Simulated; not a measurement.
# 1T-HfTe2 monolayer in a perpendicular field

Aim: how the 1T-HfTe2 monolayer screens a field along its normal, and what the field does to its bands. A positive field points along +c.

Program: an electronic-structure code. Level of theory: plane-wave DFT, PBE-D3(BJ), built-in PAW (set soft_1); PAW set soft_1. Results are calculated unless marked as measured.

### 1. The starting structure

The cell holds 3 atoms: 2 Te and 1 Hf. Its edges and angles: a = 3.970 Å, b = 3.970 Å, c = 38.593 Å, α = 90.0°, β = 90.0°, γ = 120.0°. Vacuum lies along c.

### 2. Relaxing the slab

The starting cell is a guess, so the in-plane lattice and the atoms are relaxed first, with the slab cut off from its images along the normal.

input.yaml reads:

```yaml
crystal:
  lattice:
    - [3.97, 0.0, 0.0]
    - [-1.985, 3.438120853, 0.0]
    - [0.0, 0.0, 38.5931473298]
  atoms:
    - { symbol: Te, position: [0.6666666667, 0.3333333333, 0.4508572429] }
    - { symbol: Hf, position: [0.0, 0.0, 0.5] }
    - { symbol: Te, position: [0.3333333333, 0.6666666667, 0.5491427571] }
  periodic: [true, true, false]
kpoints:
  mp_grid: { grid: [12, 12, 1] }
hamiltonian:
  xc: pbe
  dispersion: d3bj
  pseudopotentials: { kind: paw, paw: { folder: soft_1 } }
scf:
  occupations: { method: fermi_dirac, width: 0.05 }
  convergence: { dr2_threshold: 1.0e-09 }
relax:
  f_tol: 0.004
  max_steps: 90
  cell: {}
output:
  write_potential: true
  write_density: true
  volumetric_format: npy
```

The run is started by

```console
$ dft run input.yaml --threads 2 --pin off --max-ram 3072MiB --backend cpu --events-out ev --progress --plain --runs-dir out
```

Numbers of over 12 decimals in the logs are rounded to 6 here.

The program printed:

```text
Warning: relax.cell: scf.convergence.dr2_threshold = 1e-9 eV is looser than the 1.57686496665e-10 eV advised for a relaxation that steers and ends on the stress (1e-10 eV for each atom of the cell: 3, times the square of relax.cell.stress_2d_tol = 0.05 N/m over 13.8 Å (the atoms' height at the walk's start and 5 Å past either face), 3.625e-2 GPa, over a crystal's default 0.05). What an SCF threshold leaves in a stress goes as its square root, and in the free energy as the threshold itself, and one threshold admits the most on a small cell: [figures from the program's tests cut] Set scf.convergence.dr2_threshold to 1.57686496665e-10 eV or tighter. [rest of the remark cut]
Engine: dft, aarch64-unknown-linux-gnu
Pseudopotentials: kind: paw
Pseudopotential: Te, paw, valence charge 16, recommended cutoff 420 eV (normal), soft_1/Te.paw
Pseudopotential: Hf, paw, valence charge 26, recommended cutoff 420 eV (normal), soft_1/Hf.paw
Functional definition: PBE
  parameter kappa = 0.804
  parameter beta = 0.066725
  exchange = pbe_x(kappa = kappa, mu = beta*pi^2/3)
  correlation = pbe_c(beta = beta)
Crystal: 3 atoms, lattice volume = 526.771 Å³
Basis set: ecut = 420 eV, 10413 PW (Γ), exchange–correlation on 54×54×540 points (8 copies of the dense FFT grid, shifted against one another)
Bands: 35, of which v1, the nominal top of the filled ones, is band 29 counted from 1 (28 counted from 0)
Symmetry: 12 space group operations
Space group: P-3m1 (ITA 164), of the structure as read, at distance tolerance 8.1e-5 Å
k-points: 19 of 144
Non-local potential: Te, projectors of the file, l = 0: 2, l = 1: 2, l = 2: 2, l = 3: 1
Non-local potential: Hf, projectors of the file, l = 0: 3, l = 1: 2, l = 2: 2, l = 3: 3
PAW form: soft (Blöchl's): semilocal exchange-correlation on the pseudo side does not see the compensation charge
PAW one-centre angular grid: Te, 590 points (default); XC on 64 Gauss nodes
PAW one-centre angular grid: Hf, 590 points (default); XC on 64 Gauss nodes
Initial density: superposition of atomic densities (neutral atoms: chi_scale 0, normalization atom)
Initial wavefunctions: pseudopotential atomic-orbital guess
Functional: x = pbe(κ = 0.804, μ = 0.219515), c = pbe(β = 0.066725)
iter 1 solved again at ethr=2.62e-3 eV; its pass at ethr=3.10e-3 eV (dr2=1.52e0 eV) is discarded
SCF iter   1: F=—  HF=-29685.858540 eV  |F-HF|=—  |Δ(HF+E_count)|=         —  Δρ=1.30e-2  dr2=1.51e0  ethr=2.62e-3  ⟨swp⟩=1.7  Hψ=4794  notcnv=0
preconditioner: auto → LDOS  [insulator: Δε(μ)=0.190 eV  Ē_g=10.935 eV  σ=0.050 eV  W_gap=0.62  n_scr=52 (ndim 8)  ℏωp=8.9 eV  f_vac=0.792  D(μ)=0.55/eV (n_scr^D=4)  ε∞_Penn≈1.7  β→1.0]
SCF iter   2: F=—  HF=-29685.829031 eV  |F-HF|=—  |Δ(HF+E_count)|=   2.95e-2  Δρ=1.08e-2  dr2=1.35e0  ethr=2.60e-3  ⟨swp⟩=5.4  Hψ=2051  notcnv=0  defer=4
SCF iter   3: F=—  HF=-29685.540775 eV  |F-HF|=—  |Δ(HF+E_count)|=   2.88e-1  Δρ=2.99e-3  dr2=1.59e-1  ethr=2.34e-3  ⟨swp⟩=4.2  Hψ=1453  notcnv=0  defer=10
SCF iter   4: F=—  HF=-29685.510222 eV  |F-HF|=—  |Δ(HF+E_count)|=   3.06e-2  Δρ=1.04e-3  dr2=8.48e-3  ethr=2.75e-4  ⟨swp⟩=4.2  Hψ=1387  notcnv=0  defer=12
SCF iter   5: F=—  HF=-29685.508639 eV  |F-HF|=—  |Δ(HF+E_count)|=   1.58e-3  Δρ=3.38e-4  dr2=3.23e-4  ethr=1.46e-5  ⟨swp⟩=3.3  Hψ=1396  notcnv=0  defer=12
SCF iter   6: F=—  HF=-29685.508832 eV  |F-HF|=—  |Δ(HF+E_count)|=   1.93e-4  Δρ=9.72e-5  dr2=5.89e-5  ethr=5.56e-7  ⟨swp⟩=3.0  Hψ=1408  notcnv=0  defer=12
SCF iter   7: F=—  HF=-29685.508799 eV  |F-HF|=—  |Δ(HF+E_count)|=   3.28e-5  Δρ=3.65e-5  dr2=4.65e-6  ethr=1.02e-7  ⟨swp⟩=3.0  Hψ=1476  notcnv=0  defer=12
SCF iter   8: F=—  HF=-29685.508823 eV  |F-HF|=—  |Δ(HF+E_count)|=   2.45e-5  Δρ=1.17e-5  dr2=4.63e-7  ethr=8.01e-9  ⟨swp⟩=2.9  Hψ=1312  notcnv=0  defer=12
SCF iter   9: F=—  HF=-29685.508825 eV  |F-HF|=—  |Δ(HF+E_count)|=   1.96e-6  Δρ=2.94e-6  dr2=3.04e-8  ethr=7.97e-10  ⟨swp⟩=3.3  Hψ=1177  notcnv=0  defer=12
SCF iter  10: F=-29685.508826 eV  HF=-29685.508826 eV  |F-HF|=9.80e-9  |Δ(HF+E_count)|=   1.66e-7  Δρ=3.68e-7  dr2=7.40e-10  ethr=1.72e-12  ⟨swp⟩=11.4  Hψ=6169  notcnv=0
SCF 1 converged in 10 iterations: F = -29685.508826 eV  dr2 = 7.40e-10
  greatest PAW one-centre occupation: 0.999 electrons in one spin orbital (limit 2), on the Hf atom at site 1 (counted from 0), in its partial waves of l = 0
relax step   1: F+E_penalty+E_count = -29685.50882553 eV  Δ(F+E_penalty+E_count) = +0.000e0 eV  max|allowed force component| = 1.094e0 eV/Å  Δτ_max = 0.0000 Å  P = -2.975 N/m  Ω = 526.771 Å³  fix = [c, alpha, beta]  reactions: c +0.000 N/m  (10 SCF iters, accepted)
Crystal: 3 atoms, lattice volume = 521.411 Å³
Basis set: ecut = 420 eV, 10329 PW (Γ), exchange–correlation on 54×54×540 points (8 copies of the dense FFT grid, shifted against one another)
Initial density: handed on by an earlier stage of this run
Initial wavefunctions: those handed on with the density
iter 1 solved again at ethr=4.49e-4 eV; its pass at ethr=3.10e-3 eV (dr2=2.61e-1 eV) is discarded
SCF iter   1: F=—  HF=-29685.653869 eV  |F-HF|=—  |Δ(HF+E_count)|=         —  Δρ=4.32e-3  dr2=2.66e-1  ethr=4.49e-4  ⟨swp⟩=2.4  Hψ=4692  notcnv=0
preconditioner: auto → LDOS  [metal: Δε(μ)=0.051 eV  Ē_g=11.498 eV  σ=0.050 eV  W_gap=0.24  n_scr=52 (ndim 8)  ℏωp=8.9 eV  f_vac=0.809  D(μ)=1.04/eV (n_scr^D=6)  β→1.0]
SCF iter   2: F=—  HF=-29685.655689 eV  |F-HF|=—  |Δ(HF+E_count)|=   1.82e-3  Δρ=3.12e-3  dr2=2.70e-1  ethr=4.49e-4  ⟨swp⟩=6.2  Hψ=1757  notcnv=0  defer=1
SCF iter   3: F=—  HF=-29685.612153 eV  |F-HF|=—  |Δ(HF+E_count)|=   4.35e-2  Δρ=5.88e-4  dr2=6.00e-3  ethr=4.49e-4  ⟨swp⟩=4.4  Hψ=1259  notcnv=0  defer=6
SCF iter   4: F=—  HF=-29685.611310 eV  |F-HF|=—  |Δ(HF+E_count)|=   8.43e-4  Δρ=1.43e-4  dr2=7.19e-5  ethr=1.04e-5  ⟨swp⟩=3.2  Hψ=1205  notcnv=0  defer=6
SCF iter   5: F=—  HF=-29685.611419 eV  |F-HF|=—  |Δ(HF+E_count)|=   1.09e-4  Δρ=3.86e-5  dr2=4.94e-6  ethr=1.24e-7  ⟨swp⟩=3.2  Hψ=1404  notcnv=0  defer=6
SCF iter   6: F=—  HF=-29685.611443 eV  |F-HF|=—  |Δ(HF+E_count)|=   2.39e-5  Δρ=1.39e-5  dr2=6.39e-7  ethr=8.52e-9  ⟨swp⟩=3.0  Hψ=1455  notcnv=0  defer=6
SCF iter   7: F=—  HF=-29685.611445 eV  |F-HF|=—  |Δ(HF+E_count)|=   1.78e-6  Δρ=7.72e-6  dr2=2.64e-7  ethr=1.10e-9  ⟨swp⟩=2.9  Hψ=1448  notcnv=0  defer=6
SCF iter   8: F=—  HF=-29685.611445 eV  |F-HF|=—  |Δ(HF+E_count)|=   5.31e-8  Δρ=1.35e-6  dr2=5.15e-9  ethr=4.56e-10  ⟨swp⟩=3.0  Hψ=1445  notcnv=0  defer=7
SCF iter   9: F=—  HF=-29685.611445 eV  |F-HF|=—  |Δ(HF+E_count)|=   1.36e-8  Δρ=5.92e-7  dr2=1.21e-9  ethr=1.72e-12  ⟨swp⟩=13.1  Hψ=5656  notcnv=0
SCF iter  10: F=-29685.611445 eV  HF=-29685.611445 eV  |F-HF|=1.46e-9  |Δ(HF+E_count)|=   8.47e-9  Δρ=1.21e-7  dr2=4.57e-11  ethr=1.72e-12  ⟨swp⟩=10.6  Hψ=4614  notcnv=0
SCF 2 converged in 10 iterations: F = -29685.611445 eV  dr2 = 4.57e-11
relax step   2: F+E_penalty+E_count = -29685.61144473 eV  Δ(F+E_penalty+E_count) = -1.026e-1 eV  max|allowed force component| = 7.071e-1 eV/Å  Δτ_max = 0.1986 Å  P = +1.135 N/m  Ω = 521.411 Å³  energy of the carried Pulay correction = +1.585e-4 eV  fix = [c, alpha, beta]  reactions: c +0.000 N/m  (10 SCF iters, accepted)
Crystal: 3 atoms, lattice volume = 518.825 Å³
Basis set: ecut = 420 eV, 10257 PW (Γ), exchange–correlation on 54×54×540 points (8 copies of the dense FFT grid, shifted against one another)
iter 1 solved again at ethr=8.04e-5 eV; its pass at ethr=3.10e-3 eV (dr2=4.66e-2 eV) is discarded
SCF iter   1: F=—  HF=-29685.670285 eV  |F-HF|=—  |Δ(HF+E_count)|=         —  Δρ=1.74e-3  dr2=3.52e-2  ethr=8.04e-5  ⟨swp⟩=3.4  Hψ=4014  notcnv=0
preconditioner: auto → LDOS  [metal: Δε(μ)=0.032 eV  Ē_g=11.362 eV  σ=0.050 eV  W_gap=0.16  n_scr=52 (ndim 8)  ℏωp=8.9 eV  f_vac=0.802  D(μ)=1.09/eV (n_scr^D=6)  β→1.0]
SCF iter   2: F=—  HF=-29685.671076 eV  |F-HF|=—  |Δ(HF+E_count)|=   7.91e-4  Δρ=1.15e-3  dr2=3.86e-2  ethr=6.06e-5  ⟨swp⟩=4.7  Hψ=1552  notcnv=0
SCF iter   3: F=—  HF=-29685.665612 eV  |F-HF|=—  |Δ(HF+E_count)|=   5.46e-3  Δρ=2.62e-4  dr2=1.14e-3  ethr=6.06e-5  ⟨swp⟩=3.4  Hψ=1098  notcnv=0
SCF iter   4: F=—  HF=-29685.665524 eV  |F-HF|=—  |Δ(HF+E_count)|=   8.78e-5  Δρ=5.27e-5  dr2=1.34e-5  ethr=1.97e-6  ⟨swp⟩=3.0  Hψ=1073  notcnv=0
SCF iter   5: F=—  HF=-29685.665551 eV  |F-HF|=—  |Δ(HF+E_count)|=   2.64e-5  Δρ=2.44e-5  dr2=2.70e-6  ethr=2.30e-8  ⟨swp⟩=3.6  Hψ=1586  notcnv=0
SCF iter   6: F=—  HF=-29685.665565 eV  |F-HF|=—  |Δ(HF+E_count)|=   1.44e-5  Δρ=1.06e-5  dr2=2.89e-7  ethr=4.65e-9  ⟨swp⟩=2.8  Hψ=1422  notcnv=0
SCF iter   7: F=—  HF=-29685.665566 eV  |F-HF|=—  |Δ(HF+E_count)|=   9.65e-7  Δρ=3.01e-6  dr2=2.70e-8  ethr=4.98e-10  ⟨swp⟩=3.1  Hψ=1542  notcnv=0
SCF iter   8: F=—  HF=-29685.665566 eV  |F-HF|=—  |Δ(HF+E_count)|=   2.28e-7  Δρ=5.92e-7  dr2=1.26e-9  ethr=4.66e-11  ⟨swp⟩=3.1  Hψ=1177  notcnv=0
SCF iter   9: F=-29685.665566 eV  HF=-29685.665566 eV  |F-HF|=1.41e-9  |Δ(HF+E_count)|=   2.06e-8  Δρ=9.59e-8  dr2=2.70e-11  ethr=1.72e-12  ⟨swp⟩=12.0  Hψ=5057  notcnv=0
SCF 3 converged in 9 iterations: F = -29685.665566 eV  dr2 = 2.70e-11
relax step   3: F+E_penalty+E_count = -29685.66556647 eV  Δ(F+E_penalty+E_count) = -5.412e-2 eV  max|allowed force component| = 4.904e-2 eV/Å  Δτ_max = 0.0855 Å  P = -0.519 N/m  Ω = 518.825 Å³  energy of the carried Pulay correction = +2.360e-4 eV  fix = [c, alpha, beta]  reactions: c -0.000 N/m  (9 SCF iters, accepted)
[...]
relax step   4: F+E_penalty+E_count = -29685.66805530 eV  Δ(F+E_penalty+E_count) = -2.489e-3 eV  max|allowed force component| = 1.002e-2 eV/Å  Δτ_max = 0.0031 Å  P = -0.255 N/m  Ω = 514.762 Å³  energy of the carried Pulay correction = +3.589e-4 eV  fix = [c, alpha, beta]  reactions: c -0.000 N/m  (7 SCF iters, accepted)
[...]
relax step   5: F+E_penalty+E_count = -29685.66915670 eV  Δ(F+E_penalty+E_count) = -1.101e-3 eV  max|allowed force component| = 1.923e-3 eV/Å  Δτ_max = 0.0080 Å  P = +0.018 N/m  Ω = 509.610 Å³  energy of the carried Pulay correction = +5.169e-4 eV  fix = [c, alpha, beta]  reactions: c +0.000 N/m  (8 SCF iters, accepted)
Initial wavefunctions: pseudopotential atomic-orbital guess (no wavefunctions were taken with the density)
iter 1 solved again at ethr=2.74e-7 eV; its pass at ethr=3.10e-3 eV (dr2=1.59e-4 eV) is discarded
SCF iter   1: F=—  HF=-29685.668566 eV  |F-HF|=—  |Δ(HF+E_count)|=         —  Δρ=1.45e-5  dr2=2.72e-7  ethr=2.74e-7  ⟨swp⟩=7.1  Hψ=6966  notcnv=0
preconditioner: auto → LDOS  [metal: Δε(μ)=0.101 eV  Ē_g=11.388 eV  σ=0.050 eV  W_gap=0.45  n_scr=52 (ndim 8)  ℏωp=9.0 eV  f_vac=0.802  D(μ)=0.94/eV (n_scr^D=6)  β→1.0]
SCF iter   2: F=—  HF=-29685.668591 eV  |F-HF|=—  |Δ(HF+E_count)|=   2.47e-5  Δρ=1.52e-5  dr2=9.61e-7  ethr=4.69e-10  ⟨swp⟩=4.9  Hψ=2233  notcnv=0
SCF iter   3: F=—  HF=-29685.668589 eV  |F-HF|=—  |Δ(HF+E_count)|=   1.29e-6  Δρ=3.75e-6  dr2=7.62e-8  ethr=4.69e-10  ⟨swp⟩=3.8  Hψ=1576  notcnv=0
SCF iter   4: F=—  HF=-29685.668589 eV  |F-HF|=—  |Δ(HF+E_count)|=   5.72e-9  Δρ=7.51e-7  dr2=1.12e-8  ethr=1.31e-10  ⟨swp⟩=2.9  Hψ=1446  notcnv=0
SCF iter   5: F=-29685.668589 eV  HF=-29685.668589 eV  |F-HF|=3.53e-9  |Δ(HF+E_count)|=  4.51e-10  Δρ=2.42e-7  dr2=2.29e-10  ethr=1.72e-12  ⟨swp⟩=15.0  Hψ=6434  notcnv=0
SCF 6 converged in 5 iterations: F = -29685.668589 eV  dr2 = 2.29e-10
relax step   6: F+E_penalty+E_count = -29685.66858934 eV  Δ(F+E_penalty+E_count) = +5.674e-4 eV  max|allowed force component| = 2.171e-3 eV/Å  Δτ_max = 0.0000 Å  P = +0.019 N/m  Ω = 509.610 Å³  fix = [c, alpha, beta]  reactions: c +0.000 N/m  stress off target by 1.91e-2 N/m on what of the cell is left free  SCF on the basis re-selected at this cell (its energy is not comparable with the rows above)  (5 SCF iters)
basis re-selected at this cell: Δ(F+E_penalty+E_count) = +5.674e-4 eV, ΔP = +0.001 N/m vs the last step (what re-selecting the basis moved, of the pressure what is left beyond the Pulay correction that the steps carried, after the strain that the cell walked since its last selection, with what the two solves' SCF thresholds leave and, on support functions, any second-order correction that the steps lacked; it is no m [...]
SCF converged after 5 iterations
Free energy (F): -29685.668589 eV
Harris-Foulkes:  -29685.668589 eV  (|F-HF|=3.53e-9)
Internal energy: -29685.661269 eV  (E = F + TS)
E sigma→0 (E₀):  -29685.664929 eV
Entropy (-TS):   -0.007321 eV (-2.440 meV/atom)
Fermi energy:    -4.686250 eV
--- Per-component energies (eV) ---
  E_band       = -1567.542488
  E_kinetic    = 750.005113
  E_local      = -195219.552475  (includes V_loc(G=0)·N_el)
  E_nonlocal   = 193.115419
  E_hartree    = 97009.966176
  E_xc         = -509.809034
  E_vxc        = -456.573173  (∫ρ·V_xc dr)
  E_paw        = -17041.986540  (= ΣΔE_a)
  E_vpaw       = -854.467246  (= ΣTr[D̂ρ^β])
  E_aug_tail   = 0.000262  (compensation charges beyond the density's cutoff)
  E_ewald      = 85133.511977
  E_disp       = -0.912167  (pairwise vdW)
  E_smearing   = -0.007321  (= −TS)
  E_closure    = 0.000000  (closes the sum)
  Σ components = -29685.668589   (vs F -29685.668589, Δ=0.00e0)
--- Forces (eV/Å), atoms counted from 1 ---
  atom   1  Te    -0.00000000     0.00000000    -0.00217116
  atom   2  Hf    -0.00000000     0.00000000     0.00000000
  atom   3  Te     0.00000000    -0.00000000     0.00217116
  max |Σ_I F_I| component: 9.25e-18 eV/Å
--- 2D stress c σ (N/m, compression-positive) ---
        0.019130       0.000000       0.000000
       -0.000000       0.019130       0.000000
        0.000000       0.000000       0.000000
  P = ½ c Tr σ = 0.0191 N/m
--- Band table (eV; the first three rows and the last of 19) ---
  k-point 0: bands = [... 25 lower, -6.6248, -6.2423, -4.2075, -4.2075, -3.7556, -3.6960, -3.6960, -0.8728, ... 2 higher]
  k-point 1: bands = [... 25 lower, -6.6037, -5.9666, -5.0437, -4.6130, -3.7915, -3.2946, -3.2914, -0.9992, ... 2 higher]
  k-point 2: bands = [... 25 lower, -6.5654, -6.2686, -5.7706, -5.1094, -3.9957, -2.9377, -2.8257, -1.4440, ... 2 higher]
  k-point 18: bands = [... 25 lower, -8.3849, -7.2851, -6.9302, -6.9302, -3.0005, -2.6059, -2.6059, -0.7834, ... 2 higher]
  the weakly bound empty levels are not read free of the cell's end (no_gap_told)
--- Relaxed structure (5 steps of the walk, 5 accepted, 1 SCFs on fresh bases) ---
  F+E_penalty+E_count = -29685.66858934 eV   max|allowed force component| = 2.171e-3 eV/Å   (the final SCF, on the basis selected at the relaxed cell)
  cell:  # Å, volume = 509.6102 Å³
    - [3.904799, 0.0, 0]
    - [-1.952399, 3.381655, 0]
    - [0, 0, 38.5931473298]
  atoms:
    - { symbol: Te, position: [0.666667, 0.333333, 0.453501] }
    - { symbol: Hf, position: [0, 0, 0.5] }
    - { symbol: Te, position: [0.333333, 0.666667, 0.546499] }
```

The job ended after 77 s (2 threads of Arm Neoverse V1, shared host; peak memory 0.84 GiB).

Step by step:

| step | energy less that of the first step (eV) | largest force component (eV/Å) | volume (Å³) |
| --- | --- | --- | --- |
| 1 | 0.0000 | 1.0942 | 526.77 |
| 2 | -0.1026 | 0.7071 | 521.41 |
| 3 | -0.1567 | 0.0490 | 518.83 |
| 4 | -0.1592 | 0.0100 | 514.76 |
| 5 | -0.1603 | 0.0019 | 509.61 |
| 6* | -0.1598 | 0.0022 | 509.61 |

Relaxation steps marked * repeat the geometry before them on a plane-wave basis chosen anew for their cell, so energy and pressure can jump there.

The run keeps the 12 symmetry operations that it works with, so distortions that break them were not tested.

| cell as run | before | after | change |
| --- | --- | --- | --- |
| a (Å) | 3.970 | 3.905 | -1.6 % |
| b (Å) | 3.970 | 3.905 | -1.6 % |

The atoms that moved most (Å, along periodic axes as changes of fractional coordinates times the final cell, across vacuum about the mean position):

| atom | dx | dy | dz | length |
| --- | --- | --- | --- | --- |
| Te3 | 0.000 | 0.000 | -0.102 | 0.102 |
| Te1 | 0.000 | 0.000 | 0.102 | 0.102 |

Final coordinates:

```xyz
3
Lattice="3.9048 0.0000 0.0000 -1.9524 3.3817 0.0000 0.0000 0.0000 38.5931" Properties=species:S:1:pos:R:3
Te    1.9524    1.1272   17.5020
Hf    0.0000    0.0000   19.2966
Te    0.0000    2.2544   21.0911
```

This step gave:

```yaml
energy_at_zero_smearing: -29685.6649 eV
```

The lattice constant a goes from 3.970 to 3.905 Å.

(Continued in part 2 of 2.)

[Logs are printed without paths, hosts, clocks, repeated set-up lines and the standing remarks that a program may print on its own settings, such as how far it seeks lower states.]

[Hosts, paths, dates, database ids (printed as entryN), source tags and the programs' standing remarks are cut or masked in the printed files.]

[Maps of the electrostatic potential energy from the program leave out the sawtooth potential of an applied field or a dipole correction, so their vacuum need not be flat; planar profiles and work functions include it.]
